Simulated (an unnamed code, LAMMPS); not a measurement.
# Amorphous carbon (64 atoms) in motion, part 2 of 3

Aim: follow amorphous carbon (64 atoms) for a short time with forces from DFT, then look at structure and electrons in the last frame.

unnamed code; Kohn-Sham DFT, PBE, PAW (set soft_2), plane waves.

The cell: 64 C. The quench rate of 100 K/ps is many orders above laboratory rates. The starting topology of bonds comes from the classical model.

So far: The structure; How the cell was made; Dynamics started at 300 K.

## Step 3: Dynamics started at 300 K (continued)

Rows from the run:

```
time (fs)  T (K)  potential (meV/atom)  conserved (meV/atom)
      0.0    300                   0.0                  0.00
      3.0    411                 -14.3                 -0.19
      6.0    551                 -32.4                 -0.34
      9.0    576                 -35.6                 -0.29
     12.0    544                 -31.6                 -0.16
     15.0    588                 -37.6                 -0.14
     18.0    714                 -54.5                 -0.35
     21.0    744                 -59.2                 -0.35
     24.0    674                 -51.1                 -0.15
     27.0    689                 -54.4                 -0.23
     30.0    723                 -60.3                 -0.38
     33.0    658                 -53.6                 -0.19
     36.0    643                 -53.3                 -0.25
     39.0    651                 -56.0                 -0.32
     42.0    629                 -54.9                 -0.24
     45.0    632                 -57.0                 -0.31
```

Mean square displacement from the first frame to the last: C 0.081 Å².

Mean square displacement against time lag:

```
time lag (fs)  mean square displacement (Å²)
         1.00                         1.3e-4
         2.00                         5.1e-4
         3.00                        0.00114
         4.00                        0.00200
         5.00                        0.00309
         6.00                        0.00438
         7.00                        0.00585
         8.00                        0.00746
         9.00                        0.00920
        10.00                         0.0110
        11.00                         0.0129
        12.00                         0.0149
        13.00                         0.0169
        14.00                         0.0190
        15.00                         0.0210
        16.00                         0.0231
        17.00                         0.0252
        18.00                         0.0273
        19.00                         0.0294
        20.00                         0.0316
        21.00                         0.0337
        22.00                         0.0359
        23.00                         0.0381
```

Over the second half of 45 fs the temperature averages 664 K with swings of 30 K r.m.s. The conserved energy stays within 0.40 meV/atom, peak to peak. The atoms reach a mean square displacement of 0.081 Å² at the end; the farthest move is 0.63 Å. The mean temperature of 664 K lies well off the 300 K of the input, so the thermostat hasn't yet brought the run to equilibrium. The count of bonds goes from 94 in the first frame to 95 in the last, by one set of cutoffs: 1 pairs passed out of them and 2 came within. The run spans 0.04 ps, too short for its means to be equilibrium values.

## Step 4: Distances and neighbours late in the run

The g(r) is a mean over the second half; what follows it is taken at the last frame.

Density 1.74 g/cm³, 11.48 Å³ an atom.

Mean of 24 frames. Pair distribution function in bins of 0.2 Å:

```
r (Å)  total
 1.10   0.02
 1.30   1.05
 1.50   4.73
 1.70   0.39
 1.90   0.05
 2.10   0.09
 2.30   0.99
 2.50   1.81
 2.70   1.39
 2.90   0.57
 3.10   0.39
 3.30   0.57
 3.50   1.01
 3.70   1.25
 3.90   1.05
 4.10   0.77
 4.30   0.92
```

Bonds by pair of elements; cutoffs follow the first minimum of g(r), held within bounds set by covalent radii, and pairs that aren't listed don't count as bonded:

```
pair A-B  cutoff (Å)  bonds  mean length (Å)  spread (Å)  shortest (Å)  B about A  A about B
     C-C        1.85     95             1.48       0.087          1.24       2.97       2.97
```

How many atoms have how many bonded neighbours:

```
element  mean  2   3  4
      C  2.97  6  54  4
```

Bond angles (no mean is given where the spread exceeds 20°):

```
angle  count  mean (°)  spread (°)
C-C-C    192       118        14.1
```

Bond length by coordination (bonds to H left out):

```
element  coordination  atoms  mean bond length (Å)
      C             2      6                  1.38
      C             3     54                  1.48
      C             4      4                  1.60
```

Rings of the network by King's shortest-path rule, up to 12 atoms, one path for each pair of neighbours; H, halogens, alkali and alkaline-earth atoms are left out, and the last column divides by all other atoms, bonded or not:

```
ring size (atoms)  rings  per network atom
                4      1             0.016
                5     10             0.156
                6      4             0.062
                7      3             0.047
                8     13             0.203
                9      7             0.109
               10      4             0.062
               11      7             0.109
               12      4             0.062
```

With the cutoffs above, 84 % of C atoms have 3 bonded neighbours. The C-C-C angle averages 118° with a spread of 14°. Read as hybridisation, 6 % of the carbon is sp3 and 84 % sp2. Bonds at C atoms with 2 neighbours average 1.38 Å, against 1.60 Å at those with 4. Rings of 8 atoms are the most common (25 % of those counted); sizes run from 4 to 12, where the search stops.

## Step 5: Single point at the last frame

The last frame is solved again with fuller output, to read the electronic structure of a thermally displaced geometry.

input.yaml reads:

```yaml
crystal:
  lattice:
    - [9.0223, 0.0, 0.0]
    - [0.0, 9.0223, 0.0]
    - [0.0, 0.0, 9.0223]
  atoms:
    - { symbol: C, position: [0.12462, 0.42078, 0.59432] }
    - { symbol: C, position: [0.23798, 0.80851, 0.29555] }
    - { symbol: C, position: [0.50781, 0.5363, 0.96722] }
    - { symbol: C, position: [0.84582, 0.99792, 0.28727] }
    - { symbol: C, position: [0.05042, 0.54308, 0.62611] }
    - { symbol: C, position: [0.82158, 0.53388, 0.56441] }
    - { symbol: C, position: [0.02774, 0.89014, 0.61472] }
    - { symbol: C, position: [0.67194, 0.76208, 0.09216] }
    - { symbol: C, position: [0.49142, 0.96177, 0.00112] }
    - { symbol: C, position: [0.55793, 0.65124, 0.09341] }
    - { symbol: C, position: [0.29573, 0.52626, 0.37627] }
    - { symbol: C, position: [0.3698, 0.96458, 0.12668] }
    - { symbol: C, position: [0.22978, 0.1854, 0.62796] }
    - { symbol: C, position: [0.10853, 0.2693, 0.67236] }
    - { symbol: C, position: [0.91415, 0.62562, 0.12508] }
    - { symbol: C, position: [0.48099, 0.99403, 0.84228] }
    - { symbol: C, position: [0.42533, 0.4893, 0.29763] }
    - { symbol: C, position: [0.40102, 0.44347, 0.00701] }
    - { symbol: C, position: [0.70229, 0.43152, 0.77597] }
    - { symbol: C, position: [0.0535, 0.68511, 0.08238] }
    - { symbol: C, position: [0.91818, 0.21369, 0.16594] }
    - { symbol: C, position: [0.98387, 0.17078, 0.68949] }
    - { symbol: C, position: [0.15991, 0.58441, 0.15659] }
    - { symbol: C, position: [0.21696, 0.02188, 0.68967] }
    - { symbol: C, position: [0.40213, 0.97114, 0.43989] }
    - { symbol: C, position: [0.74842, 0.98722, 0.88742] }
    - { symbol: C, position: [0.90733, 0.47394, 0.16185] }
    - { symbol: C, position: [0.80134, 0.43682, 0.25812] }
    - { symbol: C, position: [0.26742, 0.88596, 0.43269] }
    - { symbol: C, position: [0.01464, 0.36262, 0.12452] }
    - { symbol: C, position: [0.7038, 0.58553, 0.30145] }
    - { symbol: C, position: [0.09925, 0.83494, 0.06245] }
    - { symbol: C, position: [0.40611, 0.06593, 0.31586] }
    - { symbol: C, position: [0.23572, 0.4072, 0.48213] }
    - { symbol: C, position: [0.40016, 0.3345, 0.25485] }
    - { symbol: C, position: [0.37205, 0.21762, 0.35521] }
    - { symbol: C, position: [0.61636, 0.49507, 0.86209] }
    - { symbol: C, position: [0.81315, 0.26093, 0.28936] }
    - { symbol: C, position: [0.78825, 0.13665, 0.38535] }
    - { symbol: C, position: [0.92139, 0.78108, 0.58491] }
    - { symbol: C, position: [0.54311, 0.58348, 0.22904] }
    - { symbol: C, position: [0.62965, 0.01806, 0.78484] }
    - { symbol: C, position: [0.90478, 0.05197, 0.15088] }
    - { symbol: C, position: [0.92893, 0.63315, 0.6428] }
    - { symbol: C, position: [0.32927, 0.36924, 0.111] }
    - { symbol: C, position: [0.03465, 0.00555, 0.74102] }
    - { symbol: C, position: [0.78209, 0.70218, 0.20493] }
    - { symbol: C, position: [0.97569, 0.94462, 0.0263] }
    - { symbol: C, position: [0.82486, 0.84282, 0.3186] }
    - { symbol: C, position: [0.84507, 0.22364, 0.64083] }
    - { symbol: C, position: [0.29354, 0.26417, 0.49478] }
    - { symbol: C, position: [0.74172, 0.12857, 0.54856] }
    - { symbol: C, position: [0.91395, 0.96976, 0.87862] }
    - { symbol: C, position: [0.75584, 0.62633, 0.45041] }
    - { symbol: C, position: [0.47087, 0.00954, 0.5776] }
    - { symbol: C, position: [0.3828, 0.98913, 0.71449] }
    - { symbol: C, position: [0.23446, 0.88579, 0.14528] }
    - { symbol: C, position: [0.82418, 0.76703, 0.45987] }
    - { symbol: C, position: [0.80274, 0.38512, 0.64875] }
    - { symbol: C, position: [0.63088, 0.05224, 0.62475] }
    - { symbol: C, position: [0.65063, 0.91327, 0.01807] }
    - { symbol: C, position: [0.1765, 0.90463, 0.55937] }
    - { symbol: C, position: [0.16613, 0.42225, 0.12591] }
    - { symbol: C, position: [0.22446, 0.64549, 0.2799] }
kpoints:
  mp_grid: { grid: [2, 2, 2] }
hamiltonian:
  xc: pbe
scf:
  occupations: { method: fermi_dirac, width: 0.05 }
output:
  forces: true
  stress: true
  populations: true
  dos:
    method: { smearing: { sigma: 0.08 } }
    de: 0.1
    projected: { site_lists: { C: [C] } }
  eigenvalues: true
  write_density: true
  write_potential: true
  volumetric_format: npy
```

Started as:

```
> dft run input.yaml --threads 4 --pin off --max-ram 8192MiB --backend cpu --events-out ev --progress --plain --runs-dir out
```

Numbers of over 12 decimals in the logs are rounded to 6 here.

Output:

```text
[...]
Crystal: 64 atoms, lattice volume = 734.432 Å³
Basis set: ecut = 420 eV, 14363 PW (Γ), exchange–correlation on 128×128×128 points (8 copies of the dense FFT grid, shifted against one another)
Bands: 192, of which v1, the nominal top of the filled ones, is band 128 counted from 1 (127 counted from 0)
Symmetry: 1 space group operations
[...]
k-points: 8
[...]
SCF iter   1: F=—  HF=-16002.980307 eV  |F-HF|=—  |Δ(HF+E_count)|=         —  Δρ=1.47e-2  dr2=3.94e0  ethr=1.77e-3  ⟨swp⟩=6.0  Hψ=6789  notcnv=0  defer=342
[...]
SCF iter  12: F=-16002.422529 eV  HF=-16002.422529 eV  |F-HF|=5.18e-8  |Δ(HF+E_count)|=   1.41e-8  Δρ=2.26e-6  dr2=6.61e-8  ethr=3.91e-11  ⟨swp⟩=24.4  Hψ=14070  notcnv=0
SCF 1 converged in 12 iterations: F = -16002.422529 eV  dr2 = 6.61e-8
[...]
SCF converged after 12 iterations
Free energy (F): -16002.422529 eV
[...]
Internal energy: -16002.330333 eV  (E = F + TS)
E sigma→0 (E₀):  -16002.376431 eV
Entropy (-TS):   -0.092196 eV (-1.441 meV/atom)
Fermi energy:    4.290666 eV
[...]
--- Forces (eV/Å), atoms counted from 1 ---
  atom   1  C     -0.54056433    -0.44514327     0.98879843
  atom   2  C     -0.73278559    -1.33776226    -0.81985566
  atom   3  C      0.85351889     0.84257112     0.25845354
  atom   4  C     -1.44404921    -0.60127996     1.34727401
  atom   5  C     -1.59411347     0.59261305     1.19110644
  atom   6  C     -0.99465047     0.30937207    -0.10262090
  atom   7  C      2.68459388     0.95957551    -0.25160351
  atom   8  C     -0.41920939     2.17542683    -1.29629306
  atom   9  C     -1.33947300    -0.11387705     0.23827557
  atom  10  C     -1.29558776    -1.05079797    -0.99384782
  atom  11  C      0.35722543    -0.51276858     1.15670192
  atom  12  C      1.32598036     0.84917037    -0.31446582
  atom  13  C     -0.78933006    -0.16315191    -0.86042471
  atom  14  C      1.15462340     0.55743261    -0.42481436
[...]
atom  63  C     -2.72495094    -1.07556442    -0.22545960
  atom  64  C      0.22920443     1.94550342     2.00099919
  max |Σ_I F_I| component: 1.36e-4 eV/Å
--- Stress (GPa, compression-positive) ---
      -10.240909       0.276279       4.296121
        0.276279     -13.800737       0.818089
        4.296122       0.818089      -9.959070
  P = ⅓ Tr σ = -11.3336 GPa (-113.336 kbar)
--- Band table (eV; the first three rows and the last of 8) ---
[...]
--- Löwdin populations: 64 sites ---
  site symbol       q [e]
     0      C      3.9935
     1      C      3.9450
     2      C      3.9793
[...]
63      C      3.9934
  spilling = 0.009677 (of n_electrons = 256.000000)
```

It took 51 s on 4 threads of Arm Neoverse V1, shared host; peak memory 3.1 GiB; 3.3 min of CPU time.

The run gave:

| Property | Result |
| --- | --- |
| free energy | -16002.4225 eV |
| free energy per atom | -250.0379 eV/atom |
| SCF cycles | 12 |
| pressure | -11.33 GPa |
| r.m.s. force component | 1.183 eV/Å |
| longest force | 4.598 eV/Å |
| Fermi energy | 4.291 eV |
| levels partly filled by over 2 per cent | 18 |
| spilling of the projection | 0.009677 |

Neighbours are counted within 1.85 Å (C-C), the cutoffs taken from the dynamics.

Length of the force by element and coordination:

```
element  coordination  atoms  mean length of the force (eV/Å)  spread  least  most
      C           all     64                             1.82   0.933  0.370  4.60
      C             2      6                             1.68    1.10  0.370  3.62
      C             3     54                             1.76   0.856  0.426  4.60
      C             4      4                             2.96   0.923   1.96  4.38
```

The mean of these charges, 0.039 e, is only the charge that the projection spills.

Löwdin charges by element and coordination (they lack the spilled electrons, 0.039 e an atom on average):

```
element  coordination  atoms  mean charge (e)  spread    least    most
      C           all     64           0.0387  0.0281  -0.0258   0.162
      C             2      6           0.0643  0.0494   0.0073   0.162
      C             3     54           0.0344  0.0232  -0.0258   0.110
      C             4      4           0.0587  0.0062   0.0494  0.0656
```

States in the cell by windows of 1 eV, zero at the Fermi level; the larger projections on atomic orbitals stand beside the total:

```
from (eV)  to (eV)  total   C p  C s
      -10       -9   14.0  11.1  2.8
       -9       -8   14.1  11.8  2.1
       -8       -7   18.6  16.6  1.8
       -7       -6   21.7  20.1  1.4
       -6       -5   23.5  22.2  1.1
       -5       -4   19.2  18.2  0.8
       -4       -3   12.7  12.1  0.5
       -3       -2   15.9  15.3  0.6
       -2       -1   12.1  11.6  0.4
       -1        0   11.6  11.1  0.4
        0        1   12.1  11.4  0.6
        1        2   11.6  10.6  0.7
        2        3   12.2  10.6  1.2
        3        4   13.2  10.8  1.6
        4        5   11.9   8.6  1.5
```

The curve was stored every 0.100 eV, coarse against its broadening of 0.08 eV, so these counts are rough.

Between -20 and -10 eV lie 93 more states.

The levels nearest the highest filled one (over half full), pooled over k-points and spins:

```
level less the highest filled one (eV)  occupation
                                -0.111        1.89
                               -0.0907        1.84
                               -0.0712        1.77
                               -0.0691        1.76
                               -0.0283        1.52
                                     0        1.29
                                0.0349       0.952
                                 0.053       0.775
                                0.0816       0.526
                                0.0834       0.512
                                 0.107       0.351
                                 0.121        0.28
```

Electrostatic potential energy in the ab plane at fractional z = 0.145, with atoms of C within 0.2 Å of it. With pseudopotentials it is smooth inside the atoms' cores, unlike the true potential.

Ten even steps from '_' (-58 eV) to '@' (9 eV), each cell a mean:
```
@@@@@@@@@@%%####::__..##@@@@@@@@@@@@@@@@@@%%%%%%%%
@@@@@@@@##::..++==..==%%@@@@@@@@@@@@@@@@@@@@@@@@@@
@@@@%%%%++____--####%%@@@@@@@@@@@@@@@@@@@@@@@@@@@@
@@%%####**--::**%%@@@@@@@@@@@@@@%%%%@@@@@@@@@@@@@@
@@%%%%%%%%####%%@@@@@@@@@@@@@@%%****%%@@@@@@@@@@@@
@@%%%%%%@@@@@@@@@@@@@@@@@@@@@@##====**##%%@@@@@@@@
##**##%%@@@@@@@@@@@@@@@@@@%%####******++**%%%%%%%%
##++**##%%%%@@@@@@@@@@@@%%++==**%%%%##++**##====**
####**==--**@@@@@@@@@@@@%%==--**%%@@%%%%%%++____==
%%%%**..__--%%@@@@@@@@@@%%****%%@@@@@@@@%%**::..++
@@%%##::..==%%@@@@@@@@@@%%%%%%@@@@@@@@@@@@%%**++##
%%@@%%##**##@@@@@@@@@@@@@@@@@@@@@@@@@@@@%%**::::**
%%%%%%==::++%%%%%%@@@@@@@@@@@@@@@@@@@@@@%%==____++
++****..__::##**++##%%@@@@@@@@@@@@@@@@@@@@##----**
__::**==..==##--__--##@@@@@@@@@@@@@@@@@@@@%%%%##--
__::##%%##%%%%==..==%%@@@@@@@@@@@@@@@@@@@@@@@@%%--
++**%%@@@@@@@@######%%@@@@@@@@@@@@@@@@@@@@@@%%##**
%%@@@@@@@@@@@@@@@@@@@@@@@@@@@@@@@@@@@@@@@@##==--**
%%@@@@@@@@@@@@@@@@@@@@@@@@@@@@@@@@@@@@@@@@**..__--
@@@@@@@@@@@@@@@@@@@@@@@@@@@@@@@@@@@@@@@@@@##--::++
@@@@@@@@@@@@@@@@@@@@@@@@@@@@@@@@@@@@@@@@@@%%****%%
@@@@@@@@@@@@@@@@@@@@@@@@@@@@@@@@@@@@@@@@@@**::::##
@@@@@@@@@@@@@@@@%%%%%%@@@@@@@@@@@@@@@@@@%%--____++
@@@@@@@@@@@@@@%%++::++%%@@@@@@@@@@@@@@@@@@**::::##
```
Columns run along a (9.0 Å; values clipped at the 3rd and 97th percentile), rows up along b (9.0 Å). Atoms in or near the plane, at fractional coordinates: C at (0.37, 0.96), C at (0.91, 0.63), C at (0.92, 0.21), C at (0.16, 0.58), C at (0.91, 0.47), C at (0.01, 0.36), C at (0.90, 0.05), C at (0.23, 0.89), C at (0.17, 0.42).

Valence density in the ab plane at fractional z = 0.145, with atoms of C within 0.2 Å of it. It is the smooth field of the valence electrons, not physical close to the nuclei.

Ten even steps from '_' (0.0 e/Å³) to '@' (1.9 e/Å³), each cell a mean:
```
..______..--==**%%%%##--..______________..::----::
......::==**@@@@@@%%++::..__________________......
....::--**@@@@%%++==::..________....______________
..::--==++####++::..__________..::::..____________
..::----::----::..__________..::==++--::..________
::----::....______________..::==**####++--....__..
--====::..______________..--==++++**%%##++==--::::
++++++==--::..________..--**##++----==++**####****
++++##%%##++::________..==@@@@++::....::==##@@@@##
----**@@@@##::________..--%%%%==..____..::++@@@@**
....==%%@@**::__________::====::..______..==@@@@==
....--**@@++::__________........________::++@@@@++
--::--##@@**--..::::..________________..--**@@@@##
##++**%%@@%%++==++==::..______________..::++##@@@@
@@%%%%%%####**##%%##==..________________..::--++@@
%%##++==----==**%%%%==..__________________....--##
**==::........--====::..__________________..::==**
==..____________......__________________..--++##**
::______________________________________..==##%%**
..______________________________________..==%%@@++
..______________________________________..==##%%==
..______________________________________..++%%%%==
..____________..::::::..________________::**@@%%++
..__________..--++**++::________________::++####==
```
Columns run along a (9.0 Å), rows up along b (9.0 Å). Atoms in or near the plane, at fractional coordinates: C at (0.37, 0.96), C at (0.91, 0.63), C at (0.92, 0.21), C at (0.16, 0.58), C at (0.91, 0.47), C at (0.01, 0.36), C at (0.90, 0.05), C at (0.23, 0.89), C at (0.17, 0.42).

Löwdin charges run from -0.03 to +0.16 e, about a mean that is the spilled charge alone. Within 0.4 eV of the Fermi level the largest share is C p (96 % of the projected weight).

Local excerpt of 11 atoms (numbers count through the whole input) about C47, which has 4 bonded neighbours where the commonest count for C is 3; x, y, z are measured from there.

```
atom      x      y      z  distance (Å)  bonds  Löwdin charge (e)     Fx     Fy  Fz (eV/Å)
 C47   0.00   0.00   0.00          0.00      4               0.07   1.68   3.85      -1.26
  C8  -0.99   0.54  -1.02          1.52      3               0.04  -0.42   2.18      -1.30
 C31  -0.71  -1.05   0.87          1.54      4               0.06   0.24  -1.76      -0.83
 C15   1.19  -0.69  -0.72          1.55      3               0.05  -0.43   0.66       0.64
 C49   0.39   1.27   1.03          1.68      3               0.04  -0.30   0.04       0.31
 C10  -2.02  -0.46  -1.01          2.31      3               0.05  -1.30  -1.05      -0.99
 C54  -0.24  -0.68   2.21          2.33      3               0.01   1.08  -2.80       2.40
 C27   1.13  -2.06  -0.39          2.38      3               0.05   0.75   0.90      -1.34
 C58   0.38   0.59   2.30          2.40      3               0.04   0.59   1.59      -0.08
 C41  -2.16  -1.07   0.22          2.42      3               0.03   0.61  -0.77       1.90
 C28   0.17  -2.39   0.48          2.45      3               0.05  -3.02  -2.49       2.42
```

The column of bonds counts only the pairs C-C within 1.85 Å; other neighbours, such as metal atoms beside each other in a compound, aren't counted, and periodic images can show an atom twice.

(Continued in part 3 of 3.)

[Logs are printed without paths, hosts, clocks, repeated set-up lines and the standing remarks that a program may print on its own settings, such as how far it seeks lower states.]

[Hosts, paths, dates, database ids (printed as entryN), source tags and the programs' standing remarks are cut or masked in the printed files.]
